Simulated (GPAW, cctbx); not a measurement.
# Bonding in MnSnI3 as X-rays see it

Aim: compute the bonding part of the density of MnSnI3, find which reflections carry it, and see how it biases an ordinary refinement.

The structure was built from the perovskite structure type, with a starting volume within about 10 % of a database entry's, and then relaxed; it need not be the stable form. All numbers below are calculated.

**1. Relax the structure**

The density hangs on the geometry, so cell and atoms are relaxed first, with the symmetry held. The cutoff is set higher than for the density because stress converges slowly with plane waves.

Settings: GPAW 26.7.0, PBE, 570 eV, 3×3×3 k-points, Fermi–Dirac width 0.05 eV, spin-polarised, BFGS to 0.03 eV/Å.

```text
cell
1.0
     6.119722087    0.000000000    0.000000000
     0.000000000    6.119722087    0.000000000
     0.000000000    0.000000000    6.119722087
Mn Sn I
1 1 3
Direct
0.000000000 0.000000000 0.000000000
0.500000000 0.500000000 0.500000000
0.000000000 0.500000000 0.500000000
0.500000000 0.000000000 0.500000000
0.500000000 0.500000000 0.000000000
```

```console
$ OMP_NUM_THREADS=1 mpirun -n 4 gpaw python run.py > gpaw.log
```

```text
BFGS:    0      -17.282222        0.008907
cell  6.1197 6.1197 6.1197  90.00 90.00 90.00
volume 229.190 A^3, largest force 0.000 eV/A, largest stress 0.03 GPa
```

The starting cell already met the threshold. After 0 steps the volume has changed by 0.0 % and the energy by 0.000 eV; the largest stress left is 0.03 GPa. It took 28 s on 4 cores of Intel(R) Xeon(R) CPU @ 2.80GHz (Skylake/Cascade Lake) (shared host), peak memory 1.2 GiB.

Relaxed structure: Pm-3m (no. 221), a = 6.1197 Å, b = 6.1197 Å, c = 6.1197 Å, α = 90.00°, β = 90.00°, γ = 90.00°.

```
atom  mult.    x    y    z
  I1      3    0  1/2  1/2
 Sn1      1  1/2  1/2  1/2
 Mn1      1    0    0    0
```

**2. The all-electron density**

X-rays see the whole electron density, so the PAW density is rebuilt with its core regions. Subtracting spherical free atoms from the same code cancels the cores and leaves the deformation density Δρ, the part due to bonding.

Settings: PBE, 450 eV, 3×3×3 k-points, Fermi–Dirac width 0.05 eV, spin-polarised; primitive cell of 5 atoms.

```console
$ OMP_NUM_THREADS=1 mpirun -n 4 gpaw python run.py > gpaw.log
```

```text
|iter:   1|       0s |  -17.131328 | -0.16 |       |  +4.0033|
|iter:   2|       1s |  -17.090581 | -1.93 | -1.10 |  +4.0732|
|iter:   3|       2s |  -27.012042 | -0.61 | -1.11 |  +5.7353|
...
|iter:  16|      13s |  -17.236346c| -6.10 | -3.56 |  +5.9838|
|iter:  17|      13s |  -17.236397c| -7.05 | -4.29c|  +5.9835|
|iter:  18|      14s |  -17.236366c| -7.61c| -4.50c|  +5.9838|
```

```text
grid (60, 60, 60)  electrons 234.000  moved by bonding 0.902 e
deformation density beyond 0.5 A of the nuclei: max 0.079, min -0.032 e/A^3
atom        x       y       z   Voronoi charge  moment
I 1    0.0000  0.5000  0.5000     -0.223       0.04
I 2    0.5000  0.0000  0.5000     -0.223       0.04
I 3    0.5000  0.5000  0.0000     -0.223       0.04
Sn4    0.5000  0.5000  0.5000      0.172       0.00
Mn5    0.0000  0.0000  0.0000      0.497       4.85
mean inner potential of superposed free atoms 10.583 V
total magnetic moment 5.984 muB
```

Deformation density in a plane through the shortest contact of the I atom at the origin, in 0.01 e/Å³ (clipped at ±99); x from -1.6 to 4.7 Å, y from 2.4 down to -2.4 Å:

```text
  1   0   0   0   0   0   0   0   1   1  -1  -2  -2   0   1   1
  0   0   0   0   0   0   0   0   0   1   1   1   1   1   0   0
  0   0   0   1   1   1   0   0   0   0   2   3   3   1   0   0
  0   0   1   1   2   1   0   0  -1  -1   0   2   1  -1  -1   0
  0   1   0   1   2   1   0   1   0  -2  -2   0  -1  -2  -1   1
  2   2  -2  -1   .  -1  -1   2   1  -1   0   .   0  -1   1   2
  3   2  -2   .   .   0  -1   3   2  -1   2   .   .   0   1   3
  2   2  -2  -1   .  -1  -1   2   1  -1   0   .   0  -1   1   2
  0   1   0   1   2   1   0   1   0  -2  -2   0  -1  -2  -1   1
  0   0   1   1   2   1   0   0  -1  -1   0   2   1  -1  -1   0
  0   0   0   1   1   1   0   0   0   0   2   3   3   1   0   0
  0   0   0   0   0   0   0   0   0   1   1   1   1   1   0   0
  1   0   0   0   0   0   0   0   1   1  -1  -2  -2   0   1   1
```

Atoms in or within 0.15 Å of the plane: I (0.0, 0.0), Sn (3.1, 0.0) Å. Dots mark points within about 0.45 Å of a nucleus; large values next to them are atomic features.

I gains most (-0.22 e) and Mn loses most (+0.50 e), as electronegativity suggests. Such charges fall far short of formal ones, since overlapping free atoms already put density on their neighbours. Along the shortest contact from the I atom at the map's origin, I–Sn at 3.06 Å, Δρ is +0.03 e/Å³ at the midpoint: little piles up between the atoms. Point values carry grid noise of about 0.01 e/Å³. The cell's moment is 5.98 μB; the largest inside an atomic sphere is 4.85 μB. The run needed 18 iterations, 22 s.

**3. From the density to structure factors**

The Fourier components of Δρ, added to those of the free atoms, give the static X-ray structure factors; the Mott–Bethe relation turns them into the Fourier components V of the potential that fast electrons feel.

```text
static structure factors of the conventional cell: F in electrons, V (Mott-Bethe) in volts
   h  k  l      d  |F| table  |F| free   |F| DFT   change   |V| free  |V| DFT  change %
   0  1  0  6.1197    74.415    74.398    74.660    0.262     2.698    2.502     -7.3
   0  1  1  4.3273    19.357    19.377    19.026   -0.351     0.982    1.114     13.4
   1  1  1  3.5332   116.128   116.176   116.326    0.150     4.450    4.413     -0.8
   0  2  0  3.0598   197.100   197.153   197.259    0.106     6.899    6.880     -0.3
   0  2  1  2.7368    65.191    65.288    65.244   -0.044     1.904    1.911      0.3
   1  2  1  2.4984    16.978    16.864    17.034    0.170     0.641    0.620     -3.3
   0  2  2  2.1636   177.758   177.734   177.727   -0.007     5.268    5.268      0.0
   1  2  2  2.0399    59.810    59.916    59.722   -0.194     1.505    1.521      1.1
   0  3  0  2.0399    59.810    59.916    59.764   -0.152     1.505    1.518      0.8
   0  3  1  1.9352    15.239    15.109    15.275    0.166     0.516    0.504     -2.4
   1  3  1  1.8452    94.906    94.889    94.891    0.002     2.663    2.663     -0.0
   2  2  2  1.7666   164.619   164.554   164.536   -0.019     4.334    4.336      0.0
   0  3  2  1.6973    56.053    56.108    55.979   -0.130     1.261    1.269      0.6
   1  3  2  1.6356    13.738    13.649    13.730    0.080     0.447    0.442     -1.0
```

The largest X-ray change is -0.35 e on 011, 1.8 % of |F|. For electrons V goes as (Z − F)/g², so a change of F counts against Z − F, which is small at low angle and wherever the atoms' terms cancel: |V| of 011 moves by +13.4 % (0.98 to 1.11 V) against -1.8 % in |F|. The last three rows still change by up to 0.13 e; the table stops while the angles are still low. The tabulated Hartree–Fock atoms differ from the free DFT atoms by up to 0.13 e, so the choice of reference atom matters too.

**4. How cheap can the run be?**

Cutoff and k-mesh: one is changed at a time, to find what the result needs.

| run | ΔF 011 (e) | ΔF 010 (e) | ΔF 122 (e) | q(I) (e) | moved (e) | time |
| --- | --- | --- | --- | --- | --- | --- |
| 450 eV 3×3×3 | -0.351 | +0.262 | -0.194 | -0.223 | 0.902 | 22 s |
| 250 eV 3×3×3 | -0.354 | +0.262 | -0.188 | -0.223 | 0.937 | 14 s |
| 350 eV 3×3×3 | -0.352 | +0.262 | -0.193 | -0.223 | 0.907 | 16 s |
| 750 eV 3×3×3 | -0.351 | +0.263 | -0.194 | -0.223 | 0.907 | 44 s |
| 450 eV 1×1×1 | -0.384 | +0.411 | -0.248 | -0.233 | 1.091 | 12 s |
| 450 eV 2×2×2 | -0.373 | +0.106 | -0.192 | -0.248 | 0.951 | 18 s |

Within 0.01 e of the base on all three: 250 eV 3×3×3, 350 eV 3×3×3 and 750 eV 3×3×3. The largest error, 0.156 e, comes with 450 eV 2×2×2. The moved charge is off by up to 21 % among these runs. Times are from shared hosts.

**5. Refining ordinary atoms against data with bonding**

Routine crystallography fits spherical atoms. To see the bias, intensities are simulated from tabulated atoms plus the DFT change ΔF, so that bonding alone can misfit (7688 reflections of the full sphere, merged to the counts below, to 0.5 Å, 1.5 % proportional noise plus counting noise, assumed isotropic U as listed, Δρ smeared by the mean U) and refined with cctbx over different ranges.

| range | data | R1 | GooF | U I1 (true 0.0035) | U Sn1 (true 0.0036) | U Mn1 (true 0.0046) | largest shift (Å) | Δρ max, min (e/Å³) |
| --- | --- | --- | --- | --- | --- | --- | --- | --- |
| all data | 240 | 0.0022 | 1.01 | 0.0035 | 0.0036 | 0.0046 | 0.0000 | 0.13, -0.16 |
| low resolution, d > 0.84 | 65 | 0.0018 | 0.93 | 0.0035 | 0.0036 | 0.0044 | 0.0000 | 0.06, -0.07 |
| high order, d < 0.75 | 155 | 0.0023 | 1.00 | 0.0035 | 0.0036 | 0.0046 | 0.0000 | 0.11, -0.11 |
| occupancies free, d > 0.7 | 101 | 0.0021 | 1.00 | 0.0035 | 0.0036 | 0.0047 | 0.0000 | 0.08, -0.11 |

With all data GooF is 1.01, so at this noise the bonding hardly shows; the top residual peak, near noise level, lies 0.00 Å from Mn and 4.33 Å from I, on the atom. No U is off by more than 3 s.u. at low resolution. Symmetry fixes every coordinate, so the shifts are zero by construction. With I1 held at 1 and the scale free, the other occupancies refine to Sn1 1.001(0.001) and Mn1 1.005(0.002), within three s.u. of full.

**6. Answer**

Bonding moves 0.90 e in the primitive cell of MnSnI3 and changes the structure factors of the conventional cell in the table above by at most 0.35 e (011, 1.8 %). The shortest bond, I–Sn, has Δρ = +0.03 e/Å³ at its midpoint. Within 0.01 e of the base on all three: 250 eV 3×3×3, 350 eV 3×3×3 and 750 eV 3×3×3. The largest error, 0.156 e, comes with 450 eV 2×2×2. The moved charge is off by up to 21 % among these runs. With all data GooF is 1.01, so at this noise the bonding hardly shows. Limits: static density, frozen cores, no spin–orbit coupling; a ferromagnetic start is the only order tried, and the real ground state may be antiferromagnetic or insulating.

[Outputs are excerpts: Python notices, other lines and further rows are left out; steps that failed or that the build refused (PBEsol, TPSS) are not shown.]

[Logs are printed without paths, hosts, clocks, repeated set-up lines and the standing remarks that a program may print on its own settings, such as how far it seeks lower states.]
